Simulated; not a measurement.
# Barriers and T(E) in SiC/NbC

Wanted: barrier heights, local density of states and T(E) for SiC/NbC. The semiconductor is SiC zinc blende(111), undoped, with its far face capped by hydrogen, and the metal is NbC rock salt(111), with SiC wurtzite(0001) between them (whole bilayers). After relaxation the nearest pair at the metal is C–Si at 1.86 Å, along the normal. The common net has a side of 3.097 Å, which strains the semiconductor by +0.0 %, the layer between by +0.2 % and the metal by -2.7 %, against typed lattice constants near PBE's. The first steps treat the bulk crystals alone.

Calculated with an electronic-structure code; PBE DFT, plane waves, PAW files, in the first sound run; inputs show where later runs differ.

This is a report of a sequence of runs, with most program output left out.

**1. The starting structure**

It takes space group F-43m (No. 216, cubic). Conventional cell: a = 4.380 Å, b = 4.380 Å, c = 4.380 Å, α = 90.00°, β = 90.00°, γ = 90.00°. Nearest to Si lie 4 C at 1.90 Å. Nearest to C lie 4 Si at 1.90 Å. Farther neighbours are not listed.

**2. The strained electrode, electrode SiC zinc blende(111)**

The electrode is held to the junction's net and relaxed along the normal; its spacing is used for the ideal lead layers.

Contents of input.yaml:

```yaml
crystal:
  lattice:
    - [3.097, 0.0, 0.0]
    - [-1.5485, 2.6820806755, 0.0]
    - [0.0, 0.0, 7.5866014998]
  atoms:
    - { symbol: Si, position: [0.0, 0.0, 0.0] }
    - { symbol: C, position: [0.0, 0.0, 0.25] }
    - { symbol: Si, position: [0.3333333333, 0.6666666667, 0.3333333333] }
    - { symbol: C, position: [0.3333333333, 0.6666666667, 0.5833333333] }
    - { symbol: Si, position: [0.6666666667, 0.3333333333, 0.6666666667] }
    - { symbol: C, position: [0.6666666667, 0.3333333333, 0.9166666667] }
kpoints:
  mp_grid: { grid: [12, 12, 4] }
scf:
  occupations: { method: fermi_dirac, width: 0.1 }
  max_iter: 150
hamiltonian:
  xc: pbe
relax:
  f_tol: 0.01
  max_steps: 40
  cell: { fix: [a, b, angles] }
```

Started as:

```sh
dft run input.yaml --threads 4 --pin off --max-ram 16384MiB --backend cpu --events-out ev --progress --plain --runs-dir out
```

Wall time 5.4 s (4 threads of Arm Neoverse V2, shared host); peak memory 0.42 GiB; 19 s of CPU time.

Little changed from the start: no atom moved by 0.005 Å and no cell edge by 0.1 %.

Numbers from this step:

- free energy: -2661.4807 eV
- Fermi energy: 10.07 eV
- pressure: -0.01165 GPa

**3. Layer spacing of the electrode, electrode NbC rock salt(111)**

System of this step: NbC. Symmetry: R-3m, No. 166, trigonal system. Conventional cell: a = 3.097 Å, b = 3.097 Å, c = 7.940 Å, α = 90.00°, β = 90.00°, γ = 120.00°. Nearest to Nb lie 6 C at 2.22 Å. Nearest to C lie 6 Nb at 2.22 Å. Farther neighbours are not listed.

input.yaml, the sections that differ from step 2:

```yaml
crystal:
  lattice:
    - [3.097, 0.0, 0.0]
    - [-1.5485, 2.6820806755, 0.0]
    - [0.0, 0.0, 7.9399398645]
  atoms:
    - { symbol: Nb, position: [0.0, 0.0, 0.0] }
    - { symbol: C, position: [0.3333333333, 0.6666666667, 0.1666666667] }
    - { symbol: Nb, position: [0.6666666667, 0.3333333333, 0.3333333333] }
    - { symbol: C, position: [0.0, 0.0, 0.5] }
    - { symbol: Nb, position: [0.3333333333, 0.6666666667, 0.6666666667] }
    - { symbol: C, position: [0.6666666667, 0.3333333333, 0.8333333333] }
# kpoints, scf, hamiltonian, relax: as in step 2
```

Elapsed: 5.7 s, on 4 threads; peak memory 0.44 GiB.

Relaxation path:

```
step  energy less that of the first step (eV)  largest force component (eV/Å)  pressure (GPa)  volume (Å³)
   1                                   0.0000                          0.0000            8.31        65.95
   2                                  -0.0017                          0.0000           11.38        65.36
   3                                  -0.0033                          0.0000            9.94        65.63
  4*                                  -0.0029                          0.0000            9.93        65.63
```

Relaxation steps marked * repeat the geometry before them on a plane-wave basis chosen anew for their cell, so energy and pressure can jump there.

The run keeps the 36 symmetry operations that it works with, so distortions that break them were not tested.

```
conventional cell, symmetrised  before  after  change
                         a (Å)   3.097  3.097  -0.0 %
                         b (Å)   3.097  3.097  -0.0 %
                         c (Å)   7.940  7.901  -0.5 %
              volume (Å³/atom)   10.99  10.94  -0.5 %
```

The relaxed structure:

```cif
data_structure
_symmetry_space_group_name_H-M 'P 1'
_symmetry_Int_Tables_number 1
_cell_length_a 3.0970
_cell_length_b 3.0970
_cell_length_c 7.9014
_cell_angle_alpha 90.000
_cell_angle_beta 90.000
_cell_angle_gamma 120.000
_cell_volume 65.63
loop_
_atom_site_label
_atom_site_type_symbol
_atom_site_fract_x
_atom_site_fract_y
_atom_site_fract_z
_atom_site_occupancy
Nb1 Nb 0.00000 0.00000 0.00000 1
C2 C 0.33333 0.66667 0.16667 1
Nb3 Nb 0.66667 0.33333 0.33333 1
C4 C 0.00000 0.00000 0.50000 1
Nb5 Nb 0.33333 0.66667 0.66667 1
C6 C 0.66667 0.33333 0.83333 1
```

Numbers from this step:

* free energy: -14412.8378 eV
* Fermi energy: 19.23 eV
* pressure: 9.934 GPa

The cell shrank by 0.5 % in volume.

**4. Relaxing the interfaces**

System of this step: SiC/NbC. The cell holds 20 atoms: 10 C, 7 Si, 2 Nb and 1 H. Cell: a = 3.097 Å, b = 3.097 Å, c = 39.039 Å, α = 90.0°, β = 90.0°, γ = 120.0°. Vacuum lies along c.

The bonds at the contact set its dipole, and with it the barrier heights, so the interface is relaxed first in a short slab. The dipole correction removes the field between the unlike outer faces.

Contents of input.yaml:

```yaml
crystal:
  lattice:
    - [3.097, 0.0, 0.0]
    - [-1.5485, 2.6820806755, 0.0]
    - [0.0, 0.0, 39.038805763]
  atoms:
    - { symbol: C, position: [0.0, 0.0, 0.2049243014] }
    - { symbol: Si, position: [0.33333333, 0.66666667, 0.2211188745] }
    - { symbol: C, position: [0.33333333, 0.66666667, 0.2697025936] }
    - { symbol: Si, position: [0.66666667, 0.33333333, 0.2858971667] }
    - { symbol: C, position: [0.66666667, 0.33333333, 0.3344808858] }
    - { symbol: Si, position: [0.0, 0.0, 0.3506754589] }
    - { symbol: C, position: [0.0, 0.0, 0.3998572912] }
    - { symbol: Si, position: [0.33333333, 0.66666667, 0.4158060656] }
    - { symbol: C, position: [0.33333333, 0.66666667, 0.4646897073] }
    - { symbol: Si, position: [0.0, 0.0, 0.4806384816] }
    - { symbol: C, position: [0.0, 0.0, 0.5295221233] }
    - { symbol: Si, position: [0.33333333, 0.66666667, 0.5454708977] }
    - { symbol: C, position: [0.33333333, 0.66666667, 0.5943545394] }
    - { symbol: Si, position: [0.0, 0.0, 0.6103033137] }
    - { symbol: C, position: [0.0, 0.0, 0.659485146] }
    - { symbol: Nb, position: [0.33333333, 0.66666667, 0.6933827842] }
    - { symbol: C, position: [0.66666667, 0.33333333, 0.7272804223] }
    - { symbol: Nb, position: [0.0, 0.0, 0.7611780604] }
    - { symbol: C, position: [0.33333333, 0.66666667, 0.7950756986] }
    - { symbol: H, position: [0.0, 0.0, 0.17674721] }
kpoints:
  mp_grid: { grid: [8, 8, 1] }
scf:
  occupations: { method: fermi_dirac, width: 0.1 }
  max_iter: 150
hamiltonian:
  xc: pbe
efield:
  axis: 3
  dipole_correction: true
relax:
  f_tol: 0.04
  max_steps: 60
output:
  forces: true
```

Run time: 27 s. Hardware: 4 threads; peak memory 0.84 GiB.

Step by step:

```
step  energy less that of the first step (eV)  largest force component (eV/Å)
   1                                   0.0000                          2.2877
   2                                  -0.3389                          0.5753
   3                                  -0.3698                          0.2770
   4                                  -0.3692                          0.3359
   5                                  -0.3721                          0.0183
```

Relaxation step 4 was tried and not accepted.

Forces are held to the 6 operations that the run works with; a distortion that breaks them can't arise in this run.

The atoms that moved most (Å):

```
atom     dx     dy      dz  length
 C19  0.000  0.000  -0.267   0.267
 C17  0.000  0.000  -0.118   0.118
Nb16  0.000  0.000  -0.086   0.086
  C1  0.000  0.000   0.064   0.064
Si14  0.000  0.000   0.059   0.059
 H20  0.000  0.000   0.058   0.058
Si12  0.000  0.000   0.042   0.042
Nb18  0.000  0.000  -0.039   0.039
```

Numbers from this step:

```yaml
free_energy: -16081.0712 eV
fermi_energy: 5.187 eV
work_function_upper_face: 6.866 eV
work_function_lower_face: 3.384 eV
dipole_moment: -0.1599 e·Å
dipole_field: -0.08920 V/Å
```

The largest force component on a free atom ends at 0.018 eV/Å. The work functions of the outer faces are 3.38 and 6.87 eV.

**5. The contact's transmission, atomic planes in the barrier 8, gap between the electrodes 12.03 Å**

This step: PBE DFT, plane waves, PAW files; ballistic transmission by layer matching between semi-infinite leads.

System of this step: SiC/NbC. The cell holds 36 atoms: 18 C, 11 Si, 6 Nb and 1 H. Its edges and angles: a = 3.097 Å, b = 3.097 Å, c = 58.628 Å, α = 90.0°, β = 90.0°, γ = 120.0°. Regions: left electrode, 14 atoms (7 C and 7 Si); barrier, 8 atoms (4 C and 4 Si); right electrode, 13 atoms (7 C and 6 Nb). Vacuum lies along c.

The semiconductor is one lead and the metal the other. The lead's open channels mark its band edges against the Fermi level.

Contents of input.yaml:

```yaml
crystal:
  lattice:
    - [3.097, 0.0, 0.0]
    - [-1.5485, 2.6820806755, 0.0]
    - [0.0, 0.0, 58.6284151749]
  atoms:
    - { symbol: C, position: [0.66666667, 0.33333333, 0.1381582629] }
    - { symbol: Si, position: [0.0, 0.0, 0.1489398837] }
    - { symbol: C, position: [0.0, 0.0, 0.1812887556] }
    - { symbol: Si, position: [0.33333333, 0.66666667, 0.1920703763] }
    - { symbol: C, position: [0.33333333, 0.66666667, 0.2244192483] }
    - { symbol: Si, position: [0.66666667, 0.33333333, 0.235200869] }
    - { symbol: C, position: [0.66666667, 0.33333333, 0.267549741] }
    - { symbol: Si, position: [0.0, 0.0, 0.2783313617] }
[... 24 atom lines left out ...]
    - { symbol: C, position: [0.33333333, 0.66666667, 0.8356805459] }
    - { symbol: Nb, position: [0.66666667, 0.33333333, 0.8581422581] }
    - { symbol: C, position: [0.0, 0.0, 0.8806039703] }
    - { symbol: H, position: [0.66666667, 0.33333333, 0.1193960297] }
kpoints:
  mp_grid: { grid: [12, 12, 1] }
scf:
  occupations: { method: fermi_dirac, width: 0.1 }
  max_iter: 150
hamiltonian:
  xc: pbe
efield:
  axis: 3
  dipole_correction: true
output:
  transmission:
    kmesh: [18, 18]
    e_range: [-2.5, 2.5]
    de: 0.05
    leads: [[5, 7], [28, 30]]
  dos: { projected: true, e_range: [-6, 5], de: 0.05 }
  write_potential: true
  write_density: true
  volumetric_format: npy
  elf: true
```

Elapsed: 2.4 min, on 4 threads; peak memory 2.4 GiB; 9.4 min of CPU time.

This step gave:

- free energy: -38846.5107 eV
- Fermi energy: 8.720 eV
- level to which the leads are filled: 0 eV from the Fermi level
- transmission at the Fermi level (a spin, zone mean): 0
- channels of the lower lead: 0
- channels of the upper lead: 1.093
- potential step in the lower lead: 4.8 meV
- potential step in the upper lead: 54.6 meV

One spin. Table of transmission, zone mean by energy, zero at the Fermi level:

energy (eV), transmission, zone mean and a bar:
```
    -2.50      0.228 ##############################
    -2.35      0.196 ##########################
    -2.15      0.148 ###################
    -2.10      0.150 ####################
    -2.00      0.106 ##############
    -1.80      0.111 ###############
    -1.75      0.150 ####################
    -1.65      0.134 ##################
    -1.45      0.135 ##################
    -1.40      0.145 ###################
    -1.30      0.105 ##############
    -1.20      0.147 ###################
    -1.10      0.114 ###############
    -0.95      0.053 #######
    -0.80      0.027 ####
    -0.60      0.000 
    -0.45      0.000 
    -0.25      0.000 
    -0.10      0.000 
     0.00      0.000 
     0.10      0.000 
     0.25      0.000 
     0.45      0.000 
     0.60      0.000 
     0.80      0.000 
     0.95      0.000 
     1.10      0.000 
     1.30      0.001 
     1.45      0.001 
     1.65      0.002 
     1.80      0.001 
     2.00      0.001 
     2.15      0.000 
     2.35      0.001 
     2.50      0.003
```

One spin. Table of open channels, zone mean by energy, zero at the Fermi level:

```
energy (eV)  lower lead  upper lead
      -2.50        1.67       0.704
      -2.35        1.61       0.537
      -2.25        1.52       0.426
      -2.10        1.50       0.444
      -1.95        1.35       0.315
      -1.80        1.30       0.315
      -1.70        1.13       0.312
      -1.55       0.972       0.367
      -1.40        0.75       0.488
      -1.30       0.620       0.599
      -1.15       0.472       0.657
      -1.00       0.380        0.75
      -0.90       0.287       0.861
      -0.75       0.157       0.917
      -0.60           0       0.892
      -0.45           0        1.08
      -0.35           0        1.08
      -0.20           0        1.15
      -0.05           0        1.13
       0.00           0        1.09
       0.05           0        1.17
       0.20           0        1.31
       0.35           0        1.37
       0.45           0        1.36
       0.60           0        1.38
       0.75           0        1.47
       0.90      0.0278        1.56
       1.00      0.0648        1.73
       1.15      0.0648        1.69
       1.30       0.120        1.75
       1.40       0.139        1.58
       1.55       0.176        1.62
       1.70       0.213        1.77
       1.80       0.213        1.88
       1.95       0.306        2.13
       2.10       0.343        2.07
       2.25       0.343        1.74
       2.35       0.361        1.70
       2.50       0.472         1.5
```

Projected DOS an atom over height of the atomic layer and energy from the Fermi level. Layers: H C Si C Si C Si C Si C Si C Si C Si C Si C Si C Si C Si C Nb C Nb C Nb C Nb C Nb C Nb C; projections on atoms miss part of the total, and the computed bands can run out at the top of the range; a column is the mean of 3 neighbouring layers, the last of those left over.

Values in states/eV, 22 rows by 12 columns, each cell a mean:
```
0.27 0.28 0.33 0.27 0.31 0.28 0.35 0.28 0.27 0.18 0.23 0.22
0.25 0.31 0.39 0.34 0.36 0.25 0.25 0.20 0.48 0.28 0.34 0.72
0.16 0.14 0.18 0.16 0.19 0.20 0.27 0.28 1.17 0.45 0.76 0.99
0.15 0.15 0.15 0.13 0.17 0.23 0.30 0.18 1.08 1.00 1.25 0.47
0.07 0.12 0.15 0.13 0.14 0.13 0.10 0.09 0.74 0.56 0.85 0.49
0.03 0.08 0.08 0.07 0.09 0.05 0.01 0.07 0.94 0.72 1.18 0.69
0.01 0.05 0.05 0.04 0.06 0.03 0.01 0.06 0.82 0.52 0.75 0.49
0.00 0.02 0.04 0.04 0.03 0.01 0.00 0.06 0.57 0.46 0.67 0.35
0.00 0.00 0.00 0.00 0.00 0.00 0.00 0.07 0.44 0.39 0.57 0.34
0.00 0.00 0.00 0.00 0.00 0.00 0.01 0.13 0.38 0.36 0.44 0.46
0.00 0.00 0.00 0.00 0.00 0.01 0.02 0.21 0.28 0.25 0.33 0.65
0.10 0.10 0.07 0.12 0.07 0.15 0.15 0.79 0.55 0.34 0.39 0.57
0.19 0.30 0.23 0.35 0.21 0.34 0.23 0.30 0.21 0.14 0.19 0.64
0.27 0.55 0.38 0.56 0.39 0.54 0.42 0.50 0.20 0.14 0.15 0.31
0.34 0.66 0.42 0.60 0.45 0.69 0.53 0.68 0.30 0.23 0.22 0.38
0.33 0.62 0.46 0.61 0.45 0.63 0.49 0.53 0.34 0.23 0.25 0.67
0.34 0.63 0.50 0.61 0.46 0.60 0.47 0.51 0.47 0.35 0.34 0.37
0.30 0.61 0.47 0.58 0.47 0.50 0.35 0.41 0.85 0.64 0.72 0.81
0.33 0.48 0.35 0.45 0.39 0.45 0.34 0.40 1.48 1.56 1.61 0.80
0.33 0.35 0.34 0.38 0.33 0.36 0.29 0.32 0.84 1.19 1.14 0.47
0.43 0.33 0.33 0.38 0.33 0.38 0.34 0.30 0.50 0.51 0.53 0.30
0.21 0.28 0.27 0.33 0.26 0.29 0.22 0.20 0.42 0.48 0.48 0.24
```
Columns: height of the atomic layer (Å) from 7.94 to 50.3 (not evenly spaced); rows upwards: energy from the Fermi level (eV) from -6 to 5.

Electrostatic potential energy in the ca plane at fractional y = 0.333, with atoms of C and Si and Nb and H within 0.2 Å of it. With pseudopotentials it is smooth inside the atoms' cores, unlike the true potential.

Values in eV, 5 rows by 16 columns, each cell a mean:
```
  8  10  10   9  11   8  11  11   6  -2  -5   4   7 -22 -25   6
 10  11  11  10  12  11  12  12  10 -19 -28   8   6 -39 -42   5
  8  10  10   8  11   9  11  11   6  -3  -6   5   7 -22 -25   6
  1   8   4   3   8   1   8   8  -5   1   3  -7   4   4   3   5
  1   8   4   3   8   1   8   8  -5   1   3  -8   4   4   4   4
```
Columns run along c (16.0 Å, from fractional 0.49 to 0.76 of the cell; values clipped at the 3rd and 97th percentile), rows up along a (3.1 Å). Atoms in or near the plane, at fractional coordinates: C at (0.66, 0.67), Nb at (0.72, 0.67).

Valence density in the ca plane at fractional y = 0.333, with atoms of C and Si and Nb and H within 0.2 Å of it. It is the smooth field of the valence electrons, not physical close to the nuclei.

Values in e/Å³, 5 rows by 16 columns, each cell a mean:
```
0.0 0.0 0.0 0.0 0.0 0.0 0.1 0.6 1.0 0.2 0.2 0.2 0.2 0.4 0.4 0.9
0.0 0.0 0.0 0.0 0.0 0.0 0.3 1.6 1.5 0.2 0.1 0.1 0.1 0.2 0.5 1.5
0.0 0.0 0.0 0.0 0.0 0.0 0.1 0.6 1.0 0.2 0.2 0.2 0.2 0.4 0.4 0.9
0.0 0.0 0.0 0.0 0.0 0.0 0.0 0.1 0.4 0.2 0.5 0.5 0.2 0.5 0.2 0.3
0.0 0.0 0.0 0.0 0.0 0.0 0.0 0.1 0.4 0.2 0.5 0.5 0.2 0.5 0.2 0.3
```
Columns run along c (16.0 Å, from fractional 0.00 to 0.27 of the cell), rows up along a (3.1 Å). Atoms in or near the plane, at fractional coordinates: C at (0.14, 0.67), Si at (0.24, 0.67), C at (0.27, 0.67), H at (0.12, 0.67).

ELF in the ca plane at fractional y = 0.333, with atoms of C and Si and Nb and H within 0.2 Å of it. It is the smooth field of the valence electrons, not physical close to the nuclei.

Ten even steps from '0' (0.00 × 1e-1) to '9' (9.96 × 1e-1), each cell a mean:
```
00000000000000136776688731134542125775356788
00000000000001379998646630001110013321488646
00000000000001589999503630000000012123498404
00000000000000379998657730001110013432388657
00000000000000025665688731135542125775345688
00000000000000000012466533468874245776212466
00000000000000000000234324578974345665200234
00000000000000000112467532467873235776312467
```
Columns run along c (16.0 Å, from fractional 0.01 to 0.28 of the cell), rows up along a (3.1 Å). Atoms in or near the plane, at fractional coordinates: C at (0.14, 0.67), Si at (0.24, 0.67), C at (0.27, 0.67), H at (0.12, 0.67).

The semiconductor's channels close between -0.65 and +0.80 eV. In the worse lead the potential repeats within 55 meV, which the program flags as too much for a lead, so the metal lead, which has this step, is on the short side. At one or more of this run's solves the program warned of density in the dipole ramp over its bound, where dipole, forces and levels can be off.

(Continued in part 2 of 2.)

[Logs are printed without paths, hosts, clocks, repeated set-up lines and the standing remarks that a program may print on its own settings, such as how far it seeks lower states.]

[Hosts, paths, dates, database ids (printed as entryN), source tags and the programs' standing remarks are cut or masked in the printed files.]
